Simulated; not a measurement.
# Calculated records

```cif
data_pbau14
_symmetry_space_group_name_H-M 'P 1'
_symmetry_Int_Tables_number 1
_cell_length_a 4.9970
_cell_length_b 4.9970
_cell_length_c 28.0224
_cell_angle_alpha 90.000
_cell_angle_beta 90.000
_cell_angle_gamma 60.000
_cell_volume 605.96
loop_
_atom_site_label
_atom_site_type_symbol
_atom_site_fract_x
_atom_site_fract_y
_atom_site_fract_z
_atom_site_occupancy
Au1 Au 0.00000 0.33333 0.32117 1
Au2 Au 0.33333 0.66667 0.32117 1
Au3 Au 0.66667 0.00000 0.32117 1
Au4 Au 0.00000 0.00000 0.40523 1
Au5 Au 0.33333 0.33333 0.40523 1
Au6 Au 0.66667 0.66667 0.40523 1
Au7 Au 0.00129 0.66667 0.48738 1
Au8 Au 0.33205 0.00129 0.48738 1
Au9 Au 0.66667 0.33205 0.48738 1
Au10 Au 0.99406 0.33928 0.56993 1
Au11 Au 0.33928 0.66667 0.56993 1
Au12 Au 0.66667 0.99406 0.56993 1
Au13 Au 0.00000 0.00000 0.65143 1
Au14 Au 0.33333 0.33333 0.65143 1
Pb15 Pb 0.66667 0.66667 0.67450 1
_calc_subject 'Slab bands of Au(111)-(√3×√3)R30°-Pb surface alloy'
_calc_method 'plane-wave DFT, LDA, built-in PAW (and 2 further levels or steps)'
_calc_program 'unnamed code'
_calc_settings_of_one_run 'cutoff 420 eV, 12×12×1 k-mesh, Fermi-Dirac occupations, smearing width 0.05 eV, surface Au(111)-(√3×√3)R30°-Pb surface alloy, PAW set soft 2'
_calc_cost '5 runs, 57 min in all on 4 threads of Intel Xeon Platinum 8488C (Sapphire Rapids), shared host (the runs of this entry)'
_calc_notes 'The program’s warnings: xc potential rough in thin density. The in-plane lattice is held at a typed value, so part of the relaxation answers the strain against the functional’s own lattice constant. Image-potential states are missing at this level, since the potential falls off too fast in the vacuum.'
_calc_work_function_upper_face '4.34 eV'
_calc_work_function_lower_face '5.56 eV'
_calc_largest_split_over_2k_that_stays_linear_in_k '0.862 eV Å'
```

[Logs are printed without paths, hosts, clocks, repeated set-up lines and the standing remarks that a program may print on its own settings, such as how far it seeks lower states.]

[Hosts, paths, dates, database ids (printed as entryN), source tags and the programs' standing remarks are cut or masked in the printed files.]

[Maps of the electrostatic potential energy from the program leave out the sawtooth potential of an applied field or a dipole correction, so their vacuum need not be flat; planar profiles and work functions include it.]
